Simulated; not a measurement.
# λ, α²F and ρ(T) of MgB2 (P6/mmm), part 2 of 3

Aim: how strongly do electrons couple to phonons in MgB2 (P6/mmm), and what resistivity does that give?

DFT PBE, scalar-relativistic, plane waves, PAW.

So far. Step 2 (Relaxation): The largest force is now zero by symmetry and the largest stress component 0.015 GPa. Step 3 (Tight relaxation): The largest force is now zero by symmetry and the largest stress component 0.0063 GPa, small enough for phonons. The relaxed cell has a = 3.078, c = 3.515 Å (conventional setting).

### 4. Phonons: q 2×2×1, k 6×6×5

Couplings are defined for a stable lattice alone, so phonons come first.

Input file input.yaml:

```yaml
crystal:
  lattice:
    - [3.0782954106, 0.0, 0.0]
    - [-1.5391477053, 2.6658820259, 0.0]
    - [0.0, 0.0, 3.5146541934]
  atoms:
    - { symbol: Mg, position: [0.0, 0.0, 0.0] }
    - { symbol: B, position: [0.3333333333, 0.6666666667, 0.5] }
    - { symbol: B, position: [0.6666666667, 0.3333333333, 0.5] }
kpoints:
  mp_grid: { grid: [6, 6, 5] }
hamiltonian:
  xc: pbe
scf:
  occupations: { method: methfessel_paxton, width: 0.2 }
output:
  eigenvalues: true
phonons:
  method: dfpt
  qmesh: [2, 2, 1]
  temperatures: { t_max: 1000, t_step: 50 }
  qpath:
    path:
      - [[0.0, 0.0, 0.0], [0.5, 0.0, 0.0], [0.33333333, 0.33333333, 0.0], [0.0, 0.0, 0.0], [0.0, 0.0, 0.5], [0.5, 0.0, 0.5], [0.33333333, 0.33333333, 0.5], [0.0, 0.0, 0.5]]
      - [[0.5, 0.0, 0.5], [0.5, 0.0, 0.0]]
      - [[0.33333333, 0.33333333, 0.5], [0.33333333, 0.33333333, 0.0]]
    npoints: 10
```

Run with:

```bash
$ dft run input.yaml --threads 8 --pin off --max-ram 16384MiB --backend cpu --events-out ev --progress --plain --runs-dir out
```

Numbers of over 12 decimals in the logs are rounded to 6 here.

Log:

```text
[...]
Crystal: 3 atoms, lattice volume = 28.843 Å³
Basis set: ecut = 420 eV, 563 PW (Γ), exchange–correlation on 48×48×48 points (8 copies of the dense FFT grid, shifted against one another)
Bands: 12, of which v1, the nominal top of the filled ones, is band 8 counted from 1 (7 counted from 0)
Symmetry: 24 space group operations
k-points: 21 of 180
[...]
SCF iter   1: F=—  HF=-2236.002417 eV  |F-HF|=—  |Δ(HF+E_count)|=         —  Δρ=3.33e-3  dr2=1.71e-3  ethr=1.77e-3  ⟨swp⟩=5.0  Hψ=1317  notcnv=0
[...]
SCF iter   8: F=-2236.003213 eV  HF=-2236.003213 eV  |F-HF|=0.00e0  |Δ(HF+E_count)|=  6.37e-12  S|Δr|=    0.00e0  Δρ=6.16e-8  dr2=3.22e-13  ethr=1.00e-12  ⟨swp⟩=5.0  Hψ=912  notcnv=0
SCF 1 converged in 8 iterations: F = -2236.003213 eV  dr2 = 3.22e-13
[...]
phonons: the bands overlap, so this run is a metal and interpolates without the dipole-dipole term. If the crystal is really an insulator or semiconductor, its LO-TO splitting is missing
NSCF: frozen V_eff on 21 k-points
[...]
DFPT response loops at q = (0, 0, 0) (fractional): preconditioner auto → Kerker (q_TF=auto, 2.473 Å⁻¹) (partly filled bands, converged f_vac=0.000); β = 1.00, the filter's whole step (`scf.mixing.beta` (0.50) is not read by the response loops under this deck's `scf.mixing.preconditioner`; to damp them name `kerker` or `kerker_dos`, under which they read `scf.mixing.beta`, and type it under 1.00, their step now; both keys bind the ground state too); Broyden in place of MSR1
[...]
SCF converged after 8 iterations
Stability not checked: this state was not tested for a lower state beside it, because cold or Methfessel-Paxton smearing, or corrected tetrahedra, fill the levels in a way that the test cannot read (fill_not_monotonic; see scf.lower_state_search)
Free energy (F): -2236.003213 eV
[...]
Internal energy: -2236.001399 eV  (E = F + TS)
E sigma→0 (E₀):  -2236.002759 eV
Entropy (-TS):   -0.001814 eV (-0.605 meV/atom)
Fermi energy:    9.253288 eV
[...]
--- Band table (eV; the first three rows and the last of 21) ---
  k-point 0: bands = [... 4 lower, -3.1501, 6.3609, 9.6653, 9.6653, 10.9747, 15.6306, 15.6306, 17.4276]
  k-point 1: bands = [... 4 lower, -2.8116, 4.4152, 9.7887, 9.7887, 13.7281, 15.7370, 15.7370, 17.3720]
  k-point 2: bands = [... 4 lower, -2.0413, 2.2275, 10.0040, 10.0040, 15.9262, 15.9262, 17.2817, 18.1514]
  k-point 20: bands = [... 4 lower, 2.8065, 2.8065, 4.0433, 7.5784, 7.5784, 13.1796, 20.8480, 20.8480]
--- Phonons (Γ-DFPT): 4 representative perturbations + reference (Σ response iterations 12) ---
  ASR residual: 4.810e-5 → 0.000e0 eV/Å²; symmetrization residual: 1.895e-6 eV/Å²
  ASR residual per site (eV/Å²): 4.81e-5 6.13e-6 6.13e-6
  Γ frequencies (cm⁻¹): 0.00 0.00 0.00 337.67 337.67 392.26 694.30 804.78 804.78
--- Phonons (arbitrary-q DFPT): 2 irreducible q on the 2×2×1 mesh ---
  q = [0.0000, 0.0000, 0.0000] (star 1, of the zone-centre solve; hermiticity 2.69e-7, symmetrization 4.28e-13): -0.00 0.00 0.00 337.67 337.67 392.26 694.30 804.78 804.78
  q = [0.0000, -0.5000, 0.0000] (star 3, 6 solved perturbations on 39 of 180 k-point pairs; hermiticity 1.37e-7, symmetrization 5.90e-15): 253.78 257.76 329.57 429.05 460.13 473.22 654.72 702.49 768.00
  sum rule: each row above includes the acoustic sum rule's correction from the zone centre's row sums; it moved no ω² by more than (0.73 cm⁻¹)²
  mesh force constants: q→R imaginary residual 6.84e-18; ASR residual 4.810e-5 → 0.000e0 eV/Å²; symmetrization residual 2.842e-14 eV/Å²
  interpolated dispersion: 93 rows × 9 modes
  density of states and harmonic sums: on the 24×24×18 q-mesh, interpolated from the force constants of a 2×2×1 supercell (no non-analytic term)
  largest difference from the sums on the solved wave vectors: F 8.57e-2 eV, S 1.50e-4 and C_V 6.46e-5 eV/K
  zero-point energy: 0.261347 eV/cell   skipped modes (ω ≤ 0): 3   left out of the sums: 3.22e-5 of the cell's modes: C_V's classical limit lies that fraction below 3 k_B per atom; for a crystal, a wire or a layer, F and S can be off by more, and a phonons.interpolated_qmesh denser along its periods is the remedy for the sampling
```

It took 1.4 s on 8 threads of Intel Xeon 6975P-C (Granite Rapids), shared host; peak memory 0.44 GiB; 7.5 s of CPU time.

This step gave:

| Item | Value |
| --- | --- |
| zero point energy | 0.2613 eV/cell |
| share of imaginary modes in the plain interpolation between solved wavevectors | 0 |
| highest frequency, solved or plainly interpolated | 808.5 cm⁻¹ |
| Debye temperature (second moment) | 943 K |

Solved on the 2×2×1 mesh alone; all other wavevectors are interpolated, and an axis with one point has no dispersion of its own. The phonon branches at the labelled points (cm⁻¹):

```csv
point,branch 1,branch 2,branch 3,branch 4,branch 5,branch 6,branch 7,branch 8,branch 9
Γ,0,0,0,338,338,392,694,805,805
halfway,191,201,278,372,384,497,609,744,808
M,254,258,330,429,460,473,655,702,768
halfway,258,270,321,427,465,523,666,696,736
K,258,300,300,440,440,628,666,666,696
halfway,211,226,290,384,406,528,586,736,798
Γ,0,0,0,338,338,392,694,805,805
halfway,129,129,150,312,312,362,694,805,805
A,232,232,246,246,269,285,694,805,805
halfway,246,264,287,338,346,493,609,744,807
L,259,260,334,429,460,472,652,702,766
halfway,259,277,327,427,464,522,663,696,734
H,258,307,307,440,440,628,662,662,696
halfway,255,263,295,351,390,526,586,735,797
A,232,232,246,246,269,285,694,805,805
jump to L,259,260,334,429,460,472,652,702,766
halfway,257,259,332,429,460,473,653,702,767
M,254,258,330,429,460,473,655,702,768
jump to H,258,307,307,440,440,628,662,662,696
halfway,258,303,303,440,440,628,664,664,696
K,258,300,300,440,440,628,666,666,696
```

The phonon branches as a text plot (rows in cm⁻¹):

```
    792 |*******       *****************         *****
    758 |   *   **       *           *  ***     * *   ******
    724 |    *    *   ***             *    *   * *
    691 |**   *********    *********   **********   *************
    657 |  *  *********   *         *   ********   *  ***********
    623 |   *       *    *           * *     *  * *         *****
    590 |    *     * * **             *       *  *
    556 |    *        **              **    *  *
    522 |     *   *     *                  *    **
    488 |   *  ***    *                 **     **     ******
    455 |      ******* * *              *******   *   ***********
    421 |     ****** ** * *          * ****** **      ******
    387 |******        ********       **        ** *
    354 |***              ***  *    * *          **
    320 |     ****** ***     ****  *** ********** *** *********
    286 |   **    ***** *       *******    ** ***** **         **
    253 |     ********** *       ********************************
    219 |  * *         ** *     ****                **
    185 |   *            *      *
    152 | *               **   *
    118 |  *               *   *
     84 |**                *  *
     51 |*
     17 |                   **
         Γ      M   K       Γ     A      L   H       A|L  M|H   K
```

Lowest modes at the softest wavevector of the mesh. Modes at q = (0.000, 0.500, 0.000), with each element's share of the kinetic energy:

```csv
mode,frequency (cm⁻¹),Mg %,B %
1,253.8,99,1
2,257.8,99,1
3,329.6,99,1
4,429.0,0,100
5,460.1,0,100
6,473.2,1,99
```

Displacements in mode 1 (253.8 cm⁻¹), the largest set to 1, in the home cell:
```
Mg1  1.00  0.00  0.00
B2  -0.10  0.00  0.00
B3   0.10  0.00  0.00
```

Displacements in mode 4 (429.0 cm⁻¹), the largest set to 1, in the home cell:
```
Mg1 0.00 0.00 0.00
B2  0.00 0.00 1.00
B3  0.00 0.00 1.00
```

Among the solved wavevectors the lowest mode, translations apart, is 254 cm⁻¹, so these are real on this k mesh.

### 5. Electron–phonon run: q 2×2×1, k 6×6×5, scattering 12×12×8

A first run on coarse meshes.

Changes to input.yaml since step 4:

```diff
@@ -27 +27,6 @@
     npoints: 10
+  electrical_resistivity:
+    mesh: [12, 12, 8]
+    temperatures: [20.0, 50.0, 80.0, 100.0, 150.0, 200.0, 273.0, 300.0, 400.0, 500.0, 600.0, 800.0]
+  superconductivity: { mesh: [12, 12, 8], eliashberg_equations: false }
+  electron_occupations: "off"
```

Log:

```text
[...]
Crystal: 3 atoms, lattice volume = 28.843 Å³
Basis set: ecut = 420 eV, 563 PW (Γ), exchange–correlation on 48×48×48 points (8 copies of the dense FFT grid, shifted against one another)
Bands: 12, of which v1, the nominal top of the filled ones, is band 8 counted from 1 (7 counted from 0)
Symmetry: 24 space group operations
k-points: 21 of 180
[...]
SCF iter   1: F=—  HF=-2236.002417 eV  |F-HF|=—  |Δ(HF+E_count)|=         —  Δρ=3.33e-3  dr2=1.71e-3  ethr=1.77e-3  ⟨swp⟩=5.0  Hψ=1317  notcnv=0
[...]
SCF iter   8: F=-2236.003213 eV  HF=-2236.003213 eV  |F-HF|=0.00e0  |Δ(HF+E_count)|=  6.37e-12  S|Δr|=    0.00e0  Δρ=6.16e-8  dr2=3.22e-13  ethr=1.00e-12  ⟨swp⟩=5.0  Hψ=912  notcnv=0
SCF 1 converged in 8 iterations: F = -2236.003213 eV  dr2 = 3.22e-13
[...]
SCF iter   1: F=—  HF=-2236.002417 eV  |F-HF|=—  |Δ(HF+E_count)|=         —  Δρ=3.33e-3  dr2=1.71e-3  ethr=1.77e-3  ⟨swp⟩=5.0  Hψ=1317  notcnv=0
[...]
SCF iter   8: F=-2236.003213 eV  HF=-2236.003213 eV  |F-HF|=4.55e-13  |Δ(HF+E_count)|=  6.37e-12  S|Δr|=    0.00e0  Δρ=6.08e-8  dr2=3.15e-13  ethr=1.00e-12  ⟨swp⟩=2.0  Hψ=498  notcnv=0
SCF 2 converged in 8 iterations: F = -2236.003213 eV  dr2 = 3.15e-13
[...]
SCF converged after 8 iterations
[...]
Free energy (F): -2236.003213 eV
[...]
Internal energy: -2236.001399 eV  (E = F + TS)
E sigma→0 (E₀):  -2236.002759 eV
Entropy (-TS):   -0.001814 eV (-0.605 meV/atom)
Fermi energy:    9.253288 eV
[...]
--- Band table (eV; the first three rows and the last of 21) ---
  k-point 0: bands = [... 4 lower, -3.1501, 6.3609, 9.6653, 9.6653, 10.9747, 15.6306, 15.6306, 17.4276]
  k-point 1: bands = [... 4 lower, -2.8116, 4.4152, 9.7887, 9.7887, 13.7281, 15.7370, 15.7370, 17.3720]
  k-point 2: bands = [... 4 lower, -2.0413, 2.2275, 10.0040, 10.0040, 15.9262, 15.9262, 17.2817, 18.1514]
  k-point 20: bands = [... 4 lower, 2.8065, 2.8065, 4.0433, 7.5784, 7.5784, 13.1796, 20.8480, 20.8480]
[...]
ASR residual: 5.128e-5 → 0.000e0 eV/Å²; symmetrization residual: 1.802e-7 eV/Å²
  ASR residual per site (eV/Å²): 5.13e-5 8.27e-6 8.27e-6
  Γ frequencies (cm⁻¹): 0.00 0.00 0.00 337.67 337.67 392.26 694.30 804.78 804.78
--- Phonons (arbitrary-q DFPT): 2 irreducible q on the 2×2×1 mesh ---
[...]
interpolated dispersion: 93 rows × 9 modes
[...]
--- Electrical resistivity: potentials and phonons of a 2×2×1 supercell ---
  scattering by harmonic phonons alone, with no dipole-dipole term; scattering by other electrons, impurities, surfaces and spin disorder is left out, and so is spin–orbit coupling
  the resistivity is that of a variational response, whose dependence on the energy is improved iteratively
  at the Fermi level of each mesh (of a tensor a third of its trace):
           mesh   spin    states/(eV spin)  plasma energy (eV)         λ      λ_tr    ħω_log (meV)
        12×12×8                     0.3424              7.1133    0.4810    0.4354          65.201
          6×6×4                     0.2894              6.7700    0.3885    0.3639          63.670
  resistivity on the deck's mesh, µΩ·cm:
     T (K)       trace/3  mesh converged            xx            yy            zz    lowest order   relaxation time
     20.00     5.6637e-5              no     4.9698e-5     4.9698e-5     7.0517e-5       1.5065e-4         1.5624e-4
     50.00     8.6216e-3              no     7.7156e-3     7.7156e-3     1.0434e-2       1.3917e-2         1.4291e-2
     80.00     7.4881e-2              no     6.8370e-2     6.8370e-2     8.7902e-2       1.1395e-1         9.8191e-2
    100.00     1.9053e-1              no     1.7568e-1     1.7568e-1     2.2023e-1       2.7770e-1         2.3450e-1
    150.00     8.3366e-1              no     7.7571e-1     7.7571e-1     9.4955e-1        1.1013e0         9.6464e-1
    200.00      1.9893e0              no      1.8676e0      1.8676e0      2.2326e0        2.4410e0          2.2290e0
    273.00      4.3619e0              no      4.1674e0      4.1674e0      4.7510e0        4.9683e0          4.7268e0
    300.00      5.3683e0              no      5.1594e0      5.1594e0      5.7860e0        5.9944e0          5.7643e0
    400.00      9.3229e0              no      9.1061e0      9.1061e0      9.7565e0        9.9394e0          9.7871e0
    500.00      1.3324e1              no      1.3130e1      1.3130e1      1.3712e1        1.3907e1          1.3825e1
    600.00      1.7234e1              no      1.7066e1      1.7066e1      1.7572e1        1.7811e1          1.7767e1
    800.00      2.4766e1              no      2.4636e1      2.4636e1      2.5027e1        2.5411e1          2.5374e1
  mean free path at 20 K (of a tensor a third of its trace): 2216017 nm by what each carries, 1673420 by the Fermi surface alone
  Hall coefficient in a weak field at 20 K (a third of the trace): -3.462e-11 m³/C (how far it moves between the two finest meshes is not known); by each state's relaxation time: 9.969e-12 m³/C; by a constant relaxation time: 3.246e-12 m³/C
[...]
the resistivity times a path that all electrons share, by the Fermi surface of the deck's mesh alone (a third of the trace): 9.432e-16 Ω·m²
  not converged in the mesh (λ; λ_tr; the resistivity at 20 K by 94.30 %; the resistivity at 50 K by 34.76 %; the resistivity at 80 K by 31.99 %; the resistivity at 100 K by 32.80 %; the resistivity at 150 K by 31.16 %; the resistivity at 200 K by 29.27 %; the resistivity at 273 K by 27.70 %; the resistivity at 300 K by 27.44 %; the resistivity at 400 K by 27.39 %; the resistivity at 500 K by 27.98 %; the resistivity [...]
  vibrations of 4 cells: unjudged by the run; compare a larger repeat
  the changes of the potential over all sites missed a rigid shift's by 0.00 % (the site terms' by 0.00 %)
  between the force constants' wavevectors the phonons are obtained by Fourier interpolation alone: phonons.electron_occupations is off
--- Superconductivity: potentials and phonons of a 2×2×1 supercell ---
  pairing by harmonic phonons, in the closed forms alone; spin fluctuations are left out, and so is spin–orbit coupling
           mesh         λ    ħω_log (meV)  μ* declared at (meV)
        12×12×8    0.4810          65.201               74.959
          6×6×4    0.3885          63.670               72.807
  λ by the species' shares of the modes' patterns: Mg 0.0549, B 0.4261
  transition temperature on the deck's mesh (K), isotropic and anisotropic, restricted to the Fermi surface (FSR) and over the full bandwidth (FBW), and the last with the density of states resolved in a narrower window:
        μ*   McMillan   Allen–Dynes      iso. FSR      iso. FBW    aniso. FSR    aniso. FBW  narrow window
      0.08     10.616        10.855             -             -             -             -              -
      0.10      7.849         8.009             -             -             -             -              -
      0.12      5.530         5.633             -             -             -             -              -
      0.13      4.541         4.623             -             -             -             -              -
      0.14      3.666         3.729             -             -             -             -              -
      0.16      2.248         2.284             -             -             -             -              -
      0.20      0.599         0.607             -             -             -             -              -
  not judged without the Eliashberg equations: between neighbouring meshes, the two finest first, λ moves by 19.22 %
  vibrations of 4 cells: unjudged by the run; compare a larger repeat
[...]
```

Run time: 7.5 s. Hardware: 8 threads; peak memory 0.56 GiB; 47 s of CPU time.

This step gave:

```yaml
resistivity_at_300_k: 5.368 μΩ cm, mean of the axes
coupling_constant_lambda: 0.481
density_of_states_at_the_fermi_level: 0.3424 states/eV a spin and cell
log_mean_phonon_energy_omega_log: 65.2 meV
transport_coupling_constant_lambda_tr: 0.4535, 0.4535, 0.3993 (xx, yy, zz)
drude_plasma_energy: 7.233, 7.233, 6.868 eV (xx, yy, zz)
resistivity_times_mean_free_path: 8.481, 8.481, 11.33 × 10⁻¹⁶ Ω m² (xx, yy, zz)
second_moment_phonon_energy_omega: 74.96 meV
```

Some points of the scattering mesh along the symmetry lines, up to three branches each (those of largest λ), at most 39 rows; the frequencies are those of the scattering step, which can differ from the solved and plainly interpolated ones; single rows converge slowly. Mode couplings:

```csv
q1,q2,q3,branch,ħω (meV),λ_q,half width (meV)
0.3333,0.3333,0,2,37.18,0.0309,0.046
0.3333,0.3333,0,4,54.58,0.205,0.656
0.3333,0.3333,0,5,54.58,0.205,0.656
0,0,0.375,3,26.94,0.11,0.0859
0,0,0.375,8,99.78,0.771,8.26
0,0,0.375,9,99.78,0.771,8.26
0.4167,0.1667,0.5,4,52.96,0.128,0.385
0.4167,0.1667,0.5,5,57.57,0.185,0.66
0.4167,0.1667,0.5,7,82.16,0.047,0.342
0.5,0,0.375,4,53.2,0.123,0.373
0.5,0,0.375,6,58.58,0.186,0.685
0.5,0,0.375,7,80.9,0.0917,0.646
0.3333,0.3333,0,2,37.18,0.0309,0.046
0.3333,0.3333,0,4,54.58,0.205,0.656
0.3333,0.3333,0,5,54.58,0.205,0.656
```

By its own test the run is not converged in the mesh. λ = 0.481 and 5.37 μΩ cm at 300 K. The run's own test puts 27 % between its two finest meshes on the component of the resistivity at 300 K that moves most, so it is not converged. By the run's own test λ moves by 19 % between its two finest scattering meshes.

### 6. Electron–phonon run: q 3×3×2, k 9×9×6, scattering 12×12×12

The next rung changes the q mesh, which sets the reach of the force constants and couplings; the k mesh of the density and its response; the scattering mesh, which samples the Fermi surface.

input.yaml, the sections that differ from step 5:

```yaml
kpoints:
  mp_grid: { grid: [9, 9, 6] }
phonons:
  method: dfpt
  qmesh: [3, 3, 2]
  temperatures: { t_max: 1000, t_step: 50 }
  qpath:
    path:
      - [[0.0, 0.0, 0.0], [0.5, 0.0, 0.0], [0.33333333, 0.33333333, 0.0], [0.0, 0.0, 0.0], [0.0, 0.0, 0.5], [0.5, 0.0, 0.5], [0.33333333, 0.33333333, 0.5], [0.0, 0.0, 0.5]]
      - [[0.5, 0.0, 0.5], [0.5, 0.0, 0.0]]
      - [[0.33333333, 0.33333333, 0.5], [0.33333333, 0.33333333, 0.0]]
    npoints: 10
  electrical_resistivity:
    mesh: [12, 12, 12]
    temperatures: [20.0, 50.0, 80.0, 100.0, 150.0, 200.0, 273.0, 300.0, 400.0, 500.0, 600.0, 800.0]
  superconductivity: { mesh: [12, 12, 12] }
# crystal, hamiltonian, scf, output: as in step 5
```

Log:

```text
[...]
gaps at the Fermi level over the full bandwidth under μ* = 0.1, 14.043 K: 0.502 to 12.422 meV
[...]
not converged in the mesh (λ, the transition temperature): between neighbouring meshes, the two finest first, λ moves by 29.32 % and 41.87 % and the anisotropic transition temperature over the full bandwidth at μ* = 0.13 by 55.08 % and (not known); converged means that the two finest part by at most 2.00 % and 5.00 %
  vibrations of 18 cells: unjudged by the run; compare a larger repeat
[...]
[key lines of the parts left out:]
SCF converged after 8 iterations
Free energy (F): -2236.022642 eV
Fermi energy:    9.223404 eV
```

Run time: 23 s. Hardware: 8 threads; peak memory 0.68 GiB; 2.4 min of CPU time.

Numbers from this step:

```
zero point energy                                 : 0.2599 eV/cell
highest frequency, solved or plainly interpolated : 804.3 cm⁻¹
Debye temperature (second moment)                 : 935 K
resistivity at 300 K                              : 7.6 μΩ cm, mean of the axes
coupling constant λ                               : 0.8476
density of states at the Fermi level              : 0.3442 states/eV a spin and cell
log mean phonon energy ħω_log                     : 47.78 meV
transport coupling constant λ_tr                  : 0.6502, 0.6502, 0.461 (xx, yy, zz)
Drude plasma energy                               : 7.215, 7.215, 6.843 eV (xx, yy, zz)
resistivity times mean free path                  : 8.579, 8.579, 10.85 × 10⁻¹⁶ Ω m² (xx, yy, zz)
second-moment phonon energy ħω₂                   : 54.70 meV
```

By its own test the run is not converged in the mesh. λ = 0.848 and 7.6 μΩ cm at 300 K, against 0.481 and 5.37 in the run with q 2×2×1, k 6×6×5, scattering 12×12×8 (+76.2 % and +41.6 %). N(E_F) moves by +0.5 % and the coupling-weighted phonon energy by -27.0 %; λ goes as N/ω², which would give +88.8 % if the matrix elements stayed. The run's own test puts 23 % between its two finest meshes on the component of the resistivity at 300 K that moves most. By the run's own test λ moves by 29 % between its two finest scattering meshes.

[end of part 2 of 3]

[Logs are printed without paths, hosts, clocks, repeated set-up lines and the standing remarks that a program may print on its own settings, such as how far it seeks lower states.]

[Hosts, paths, dates, database ids (printed as entryN), source tags and the programs' standing remarks are cut or masked in the printed files.]
